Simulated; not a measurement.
## Al wire along [110], 7 atoms a period: bands by functional and under strain

What gap, if any, does the Al wire along [110], 7 atoms a period have, and how does it change with the functional and under strain?

Method: DFT PBE, plane waves, PAW; relaxation of a wire's period, in the first sound run; inputs show where later runs differ.

Report form: the programs' logs are mostly left out.

**1. Starting point**

The cell holds 7 atoms: 7 Al. Its edges and angles: a = 10.840 Å, b = 12.513 Å, c = 2.857 Å, α = 90.0°, β = 90.0°, γ = 90.0°. Vacuum lies along a and b. The structure's axis is c.

**2. Relaxing the period**

Band widths follow the bond lengths, so the wire is relaxed first. The atoms and the third cell vector are free; the box across stays fixed as vacuum. A Fermi-Dirac smearing is set since the result may be a metal. The pressure printed is a third of the stress's trace over the whole box, vacuum included; only the stress along the axis is relaxed.

The input, input.yaml:

```yaml
crystal:
  lattice:
    - [10.84, 0.0, 0.0]
    - [0.0, 12.513, 0.0]
    - [0.0, 0.0, 2.856711396]
  atoms:
    - { symbol: Al, position: [0.5, 0.271717414, 0.0] }
    - { symbol: Al, position: [0.5, 0.500016894, 0.0] }
    - { symbol: Al, position: [0.313653137, 0.385867154, 0.5] }
    - { symbol: Al, position: [0.313653137, 0.614166634, 0.5] }
    - { symbol: Al, position: [0.686346863, 0.385867154, 0.5] }
    - { symbol: Al, position: [0.686346863, 0.614166634, 0.5] }
    - { symbol: Al, position: [0.5, 0.728316374, 0.0] }
kpoints:
  mp_grid: { grid: [1, 1, 29] }
scf:
  occupations: { method: fermi_dirac, width: 0.05 }
hamiltonian:
  xc: pbe
relax:
  cell: { fix: [a, b, alpha, beta, gamma] }
  max_steps: 60
```

Run with:

```sh
$ dft run input.yaml --threads 4 --pin off --max-ram 16384MiB --backend cpu --events-out ev --progress --plain --runs-dir out
```

The job ended after 17 s (4 threads of Arm Neoverse V1, shared host; peak memory 0.64 GiB).

Step by step:

| step | energy less that of the first step (eV) | largest force component (eV/Å) | pressure (GPa) | volume (Å³) |
| --- | --- | --- | --- | --- |
| 1 | 0.0000 | 0.3657 | -1.21 | 387.49 |
| 2 | -0.2715 | 0.2438 | 0.03 | 368.62 |
| 3 | -0.3623 | 0.1543 | 0.04 | 355.40 |
| 4 | -0.3637 | 0.0619 | 0.24 | 349.64 |
| 5 | -0.3722 | 0.0624 | -0.03 | 354.66 |
| 6 | -0.3744 | 0.0447 | -0.03 | 353.54 |
| 7 | -0.3760 | 0.0178 | 0.08 | 353.07 |
| 8 | -0.3761 | 0.0022 | 0.06 | 353.04 |
| 9* | -0.3744 | 0.0024 | 0.05 | 353.04 |

Relaxation steps marked * repeat the geometry before them on a plane-wave basis chosen anew for their cell, so energy and pressure can jump there.

The run keeps the 8 symmetry operations that it works with, so distortions that break them were not tested.

| cell as run | before | after | change |
| --- | --- | --- | --- |
| c (Å) | 2.857 | 2.603 | -8.9 % |

The atoms that moved most (Å, along periodic axes as changes of fractional coordinates times the final cell, across vacuum about the mean position):

| atom | dx | dy | dz | length |
| --- | --- | --- | --- | --- |
| Al5 | 0.129 | 0.070 | 0.000 | 0.147 |
| Al6 | 0.129 | -0.070 | 0.000 | 0.147 |
| Al3 | -0.129 | 0.070 | 0.000 | 0.147 |
| Al4 | -0.129 | -0.070 | 0.000 | 0.147 |
| Al1 | 0.000 | 0.071 | 0.000 | 0.071 |
| Al7 | 0.000 | -0.071 | 0.000 | 0.071 |

This step gave:

```yaml
energy_at_zero_smearing: -3758.8068 eV
cell_length_along_the_wire: 2.603 Å
```

The cell's length comes to 2.603 Å with spin left out.

**3. The wire at its relaxed period**

This step: DFT PBE, plane waves, PAW; channels and complex bands of a perfect wire.

At the relaxed period the Bloch states of the perfect wire are found at each energy: those that move forward count the open channels, and those that decay describe how a disturbance dies away inside the wire itself. An energy step of 0.035 eV is under the 0.039 eV that the program asks for its thermal average at 300 K.

The input, input.yaml:

```yaml
crystal:
  lattice:
    - [10.84, 0.0, 0.0]
    - [0.0, 12.513, 0.0]
    - [0.0, 0.0, 2.6027601208]
  atoms:
    - { symbol: Al, position: [0.5, 0.27737105, 0.0] }
    - { symbol: Al, position: [0.5, 0.500016894, 0.0] }
    - { symbol: Al, position: [0.301730284, 0.391466707, 0.5] }
    - { symbol: Al, position: [0.301730284, 0.608567081, 0.5] }
    - { symbol: Al, position: [0.698269716, 0.391466707, 0.5] }
    - { symbol: Al, position: [0.698269716, 0.608567081, 0.5] }
    - { symbol: Al, position: [0.5, 0.722662738, 0.0] }
kpoints:
  mp_grid: { grid: [1, 1, 31] }
  band_path: { path: ["Γ", Z], npoints: 50 }
scf:
  occupations: { method: fermi_dirac, width: 0.05 }
hamiltonian:
  xc: pbe
output:
  transmission:
    e_range: [-2, 2]
    de: 0.035
    kmesh: [1, 1]
    reduced_basis: true
    leads: [[0, 0]]
  dos: { e_range: [-5, 4] }
  write_potential: true
  write_density: true
  volumetric_format: npy
  elf: true
```

It took 3.6 min on 4 threads; peak memory 2 GiB.

Numbers from this step:

```yaml
energy_at_zero_smearing: -3758.7981 eV
channels_at_the_energy_nearest_the_fermi_level_one_spin: 6
conductance_of_the_lead_as_this_run_defines_it: 5.652 G₀
band_gap: 0 eV
```

The open channels of the lead, one spin by energy, zero at the Fermi level:

| energy (eV) | open channels of the lead, one spin |
| --- | --- |
| -2.00 | 8 |
| -1.90 | 8 |
| -1.79 | 8 |
| -1.69 | 8 |
| -1.58 | 10 |
| -1.48 | 8 |
| -1.37 | 8 |
| -1.23 | 6 |
| -1.12 | 6 |
| -1.02 | 6 |
| -0.92 | 6 |
| -0.81 | 7 |
| -0.70 | 7 |
| -0.60 | 7 |
| -0.49 | 7 |
| -0.39 | 8 |
| -0.28 | 6 |
| -0.18 | 6 |
| -0.07 | 5 |
| -0.01 | 6 |
| 0.07 | 6 |
| 0.17 | 7 |
| 0.28 | 5 |
| 0.38 | 7 |
| 0.48 | 10 |
| 0.59 | 10 |
| 0.69 | 10 |
| 0.80 | 11 |
| 0.91 | 11 |
| 1.01 | 12 |
| 1.11 | 14 |
| 1.22 | 14 |
| 1.36 | 14 |
| 1.47 | 14 |
| 1.57 | 14 |
| 1.68 | 12 |
| 1.78 | 12 |
| 1.89 | 13 |
| 1.99 | 9 |

The slowest values at each energy, most degenerate partners merged, listed up to 1.5 1/Å. The Im kz of the slowest decaying states by energy, zero at the Fermi level:

| energy (eV) | decay 1 (Å⁻¹) | decay 2 (Å⁻¹) | decay 3 (Å⁻¹) | decay 4 (Å⁻¹) |
| --- | --- | --- | --- | --- |
| -2.0000 | 0.0490 | 0.564 | 0.671 | 0.882 |
| -1.7550 | 0.0288 | 0.498 | 0.617 | 0.844 |
| -1.5100 | 0.0221 | 0.422 | 0.557 | 0.803 |
| -1.2650 | 0.0225 | 0.0661 | 0.0706 | 0.328 |
| -0.9850 | 0.0765 | 0.0853 | 0.0882 | 0.163 |
| -0.7400 | 0.0888 | 0.0905 | 0.0911 | 0.301 |
| -0.4950 | 0.0825 | 0.0844 | 0.0924 | 0.144 |
| -0.2500 | 0.0307 | 0.0641 | 0.0654 | 0.0838 |
| -0.0050 | 0.0297 | 0.0423 | 0.0612 | 0.477 |
| 0.2400 | 0.0140 | 0.0257 | 0.0300 | 0.398 |
| 0.4850 | 0.0596 | 0.298 | 0.357 | 0.518 |
| 0.7650 | 0.0626 | 0.0916 | 0.220 | 0.437 |
| 1.0100 | 0.0368 | 0.351 | 0.660 | 0.734 |
| 1.2550 | 0.234 | 0.605 | 0.685 | 0.717 |
| 1.5000 | 0.0260 | 0.544 | 0.633 | 0.669 |
| 1.7450 | 0.0213 | 0.0307 | 0.476 | 0.575 |

Electronic bands along the path, in eV, zero at the Fermi level:

| point | band 7 | band 8 | band 9 | band 10 | band 11 | band 12 | band 13 | band 14 |
| --- | --- | --- | --- | --- | --- | --- | --- | --- |
| Γ | -3.73 | -2.87 | -2.56 | -2.06 | -0.89 | -0.42 | 0.79 | 0.93 |
| halfway | -2.44 | -1.61 | -1.27 | -0.78 | 0.22 | 0.84 | 1.44 | 2.09 |
| Z | -1.53 | -1.50 | -0.13 | -0.01 | 0.09 | 0.48 | 1.38 | 1.81 |

Valence density in the cb plane at fractional x = 0.500, with atoms of Al within 0.2 Å of it. It is the smooth field of the valence electrons, not physical close to the nuclei.

Ten even steps from '_' (0.00 e/Å³) to '@' (0.28 e/Å³), each cell a mean:
```
____________________________
____________________________
____________________________
............................
============================
----==**%%%%%%%%%%%%%%**==--
::::--++##@@@@@@@@@@##++--::
====++**##############**++==
######****++++++++++****####
%%####****++++++++++****####
++****######******######****
::::--==##%%%%%%%%%%##==--::
----==++##%%%%%%%%%%##++==--
########******++******######
######**++++======++++**####
************++++++**********
::----++##%%%%%%%%%%##++----
::::--++%%@@@@@@@@@@%%++--::
====++**##############**++==
----------------------------
............................
____________________________
____________________________
____________________________
```
Columns run along c (2.6 Å), rows up along b (12.5 Å). Atoms in or near the plane, at fractional coordinates: Al at (0.00, 0.28), Al at (0.00, 0.50), Al at (0.00, 0.72).

Electrostatic potential energy in the cb plane at fractional x = 0.500, with atoms of Al within 0.2 Å of it. With pseudopotentials it is smooth inside the atoms' cores, unlike the true potential.

Values in eV, 24 rows by 14 columns, each cell a mean:
```
  4   4   4   4   4   4   4   4   4   4   4   4   4   4
  4   4   4   4   4   4   4   4   4   4   4   4   4   4
  3   3   4   4   4   4   4   4   4   4   4   4   4   3
  1   1   2   2   3   3   3   3   3   3   3   2   2   1
 -8  -8  -6  -4  -1   0   2   2   2   0  -1  -4  -6  -8
-14 -15 -17 -17 -12  -6  -2  -1  -2  -6 -12 -17 -17 -15
 -5  -7 -11 -18 -17 -10  -5  -3  -5 -10 -17 -18 -11  -7
-15 -16 -17 -16 -11  -6  -2  -1  -2  -6 -11 -16 -17 -16
 -7  -7  -5  -3  -1   0   1   1   1   0  -1  -3  -5  -7
 -4  -4  -3  -2   0   1   1   2   1   1   0  -2  -3  -4
-16 -16 -15 -12  -8  -4  -1  -1  -1  -4  -8 -12 -15 -16
 -6  -7 -12 -18 -17 -10  -5  -3  -5 -10 -17 -18 -12  -7
-10 -12 -15 -18 -15  -8  -4  -3  -4  -8 -15 -18 -15 -12
-12 -12 -10  -7  -4  -1   0   1   0  -1  -4  -7 -10 -12
 -3  -3  -2  -1   0   1   2   2   2   1   0  -1  -2  -3
-13 -13 -11  -7  -4  -1   0   0   0  -1  -4  -7 -11 -13
-10 -11 -15 -18 -15  -8  -4  -2  -4  -8 -15 -18 -15 -11
 -7  -8 -13 -18 -17  -9  -4  -3  -4  -9 -17 -18 -13  -8
-16 -16 -15 -12  -7  -3  -1   0  -1  -3  -7 -12 -15 -16
 -3  -3  -2   0   1   2   2   3   2   2   1   0  -2  -3
  2   2   3   3   3   3   4   4   4   3   3   3   3   2
  4   4   4   4   4   4   4   4   4   4   4   4   4   4
  4   4   4   4   4   4   4   4   4   4   4   4   4   4
  4   4   4   4   4   4   4   4   4   4   4   4   4   4
```
Columns run along c (2.6 Å; values clipped at the 3rd and 97th percentile), rows up along b (12.5 Å). Atoms in or near the plane, at fractional coordinates: Al at (0.00, 0.28), Al at (0.00, 0.50), Al at (0.00, 0.72).

ELF in the cb plane at fractional x = 0.500, with atoms of Al within 0.2 Å of it. It is the smooth field of the valence electrons, not physical close to the nuclei.

Ten even steps from '0' (0.01) to '9' (0.92), each cell a mean:
```
00000000000000
11111111111111
44444444444444
77778888888777
78899999999988
22379999999732
32026899986202
11135666665311
66554333334556
77655433345567
33445555555443
11014667664101
10024666664200
55555544455555
77654333334567
44444444444444
11025777775201
32037999997302
44689999999864
88889999999888
66666677766666
33333333333333
00000000000000
00000000000000
```
Columns run along c (2.6 Å), rows up along b (12.5 Å). Atoms in or near the plane, at fractional coordinates: Al at (0.00, 0.28), Al at (0.00, 0.50), Al at (0.00, 0.72).

By hand: the program gives 3.2284 × 10^14 S/m² over the cell's cross-section of 135.64 Å² = 1.356 × 10^-18 m², so one cell conducts 4.379 × 10^-4 S. Divided by G0 = 2e²/h = 7.748 × 10^-5 S this is 5.65 G0, a resistance of 2.28 kΩ.

At the computed energy nearest the Fermi level there are 6 channels a spin, and the thermal average gives 5.65 G₀.

**4. Levels at the same atoms, level LDA, cutoff 420 eV**

This step: DFT LDA, plane waves, PAW; bands of a perfect wire at the PBE geometry.

The atoms stay at the PBE geometry and the functional changes. At fixed atoms LDA and the gradient-corrected functionals usually give like bands; this run checks that. Against the first PBE run of this kind, the mesh along the wire has 24 points against 31.

input.yaml, the sections that differ from step 3:

```yaml
kpoints:
  mp_grid: { grid: [1, 1, 24] }
  band_path: { path: ["Γ", Z], npoints: 50 }
hamiltonian:
  xc: lda
# crystal, scf: as in step 3
# output: removed
```

Elapsed: 4.4 s, on 4 threads; peak memory 0.56 GiB.

This step gave:

| Property | Result |
| --- | --- |
| energy at zero smearing | -3585.7945 eV |

Electronic bands along the path, in eV, zero at the Fermi level:

| point | band 7 | band 8 | band 9 | band 10 | band 11 | band 12 | band 13 | band 14 |
| --- | --- | --- | --- | --- | --- | --- | --- | --- |
| Γ | -3.72 | -2.82 | -2.51 | -2.02 | -0.85 | -0.39 | 0.78 | 0.93 |
| halfway | -2.44 | -1.56 | -1.23 | -0.75 | 0.26 | 0.87 | 1.44 | 2.08 |
| Z | -1.49 | -1.46 | -0.14 | -0.04 | 0.07 | 0.46 | 1.36 | 1.79 |

Bands cross the Fermi level, as under PBE at the relaxed period.

**5. Another level of theory, level PBEsol, cutoff 420 eV**

This step: DFT PBEsol, plane waves, PAW; bands of a perfect wire at the PBE geometry.

input.yaml, as its differences from that of step 4:

```diff
@@ -19,2 +19,2 @@
 hamiltonian:
-  xc: lda
+  xc: pbesol
```

It took 3.9 s on 4 threads; peak memory 0.58 GiB; 15 s of CPU time.

Electronic bands along the path, in eV, zero at the Fermi level:

| point | band 7 | band 8 | band 9 | band 10 | band 11 | band 12 | band 13 | band 14 |
| --- | --- | --- | --- | --- | --- | --- | --- | --- |
| Γ | -3.69 | -2.86 | -2.54 | -2.06 | -0.87 | -0.41 | 0.81 | 0.93 |
| halfway | -2.41 | -1.60 | -1.26 | -0.78 | 0.24 | 0.85 | 1.44 | 2.10 |
| Z | -1.51 | -1.48 | -0.12 | 0.00 | 0.10 | 0.49 | 1.41 | 1.83 |

Bands cross the Fermi level, as under PBE at the relaxed period.

**6. Levels at the same atoms, level r2SCAN, cutoff 500 eV**

This step: DFT r2SCAN, plane waves, PAW; bands of a perfect wire at the PBE geometry.

The atoms stay at the PBE geometry and the functional changes. r2SCAN also reads the kinetic-energy density; it often gives larger moments and wider gaps than PBE, at a higher cost. Against the first PBE run of this kind, the cutoff is 500 eV against 420 and the mesh along the wire has 24 points against 31.

input.yaml, as its differences from that of step 5:

```diff
@@ -19,2 +19,2 @@
 hamiltonian:
-  xc: pbesol
+  xc: r2scan
```

Run time: 8.7 s. Hardware: 4 threads; peak memory 1.2 GiB.

Bands cross the Fermi level, as under PBE at the relaxed period.

**7. Another level of theory, level HSE06, cutoff 420 eV**

This step: DFT HSE06, plane waves, PAW; levels of a perfect wire at the PBE geometry.

The atoms stay at the PBE geometry and the functional changes. HSE06 mixes in a quarter of short-range exact exchange, which removes part of the self-interaction that closes gaps; it is dear, so the mesh is thinner and no path is run. Against the first PBE run of this kind, the mesh along the wire has 12 points against 31.

input.yaml, as its differences from that of step 6:

```diff
@@ -14,4 +14,3 @@
 kpoints:
-  mp_grid: { grid: [1, 1, 24] }
-  band_path: { path: ["Γ", Z], npoints: 50 }
+  mp_grid: { grid: [1, 1, 12] }
 scf:
@@ -19,2 +18,2 @@
 hamiltonian:
-  xc: r2scan
+  xc: hse06
```

It took 21 s on 4 threads; peak memory 3.5 GiB.

**8. At a strained period, period over the relaxed period 1.06, k-mesh 1×1×22**

This step: DFT PBE, plane waves, PAW; relaxation at a fixed period.

The period is set to 1.06 times the relaxed one and the atoms relax within it: strain changes bond lengths and angles, which shifts the bands against each other. Against the first PBE run of this kind, the mesh along the wire has 22 points against 31.

The cell differs from the one that the last finished run ended in (c 2.603 → 2.759 Å).

input.yaml, as its differences from that of step 7:

```diff
@@ -4,3 +4,3 @@
     - [0.0, 12.513, 0.0]
-    - [0.0, 0.0, 2.6027601208]
+    - [0.0, 0.0, 2.7589257281]
   atoms:
@@ -14,3 +14,4 @@
 kpoints:
-  mp_grid: { grid: [1, 1, 12] }
+  mp_grid: { grid: [1, 1, 22] }
+  band_path: { path: ["Γ", Z], npoints: 50 }
 scf:
@@ -18,2 +19,7 @@
 hamiltonian:
-  xc: hse06
+  xc: pbe
+relax:
+  max_steps: 40
+  f_tol: 0.02
+output:
+  stress: true
```

Wall time 9 s (4 threads); peak memory 0.63 GiB.

(Continued in part 2 of 2.)

[Logs are printed without paths, hosts, clocks, repeated set-up lines and the standing remarks that a program may print on its own settings, such as how far it seeks lower states.]

[Hosts, paths, dates, database ids (printed as entryN), source tags and the programs' standing remarks are cut or masked in the printed files.]
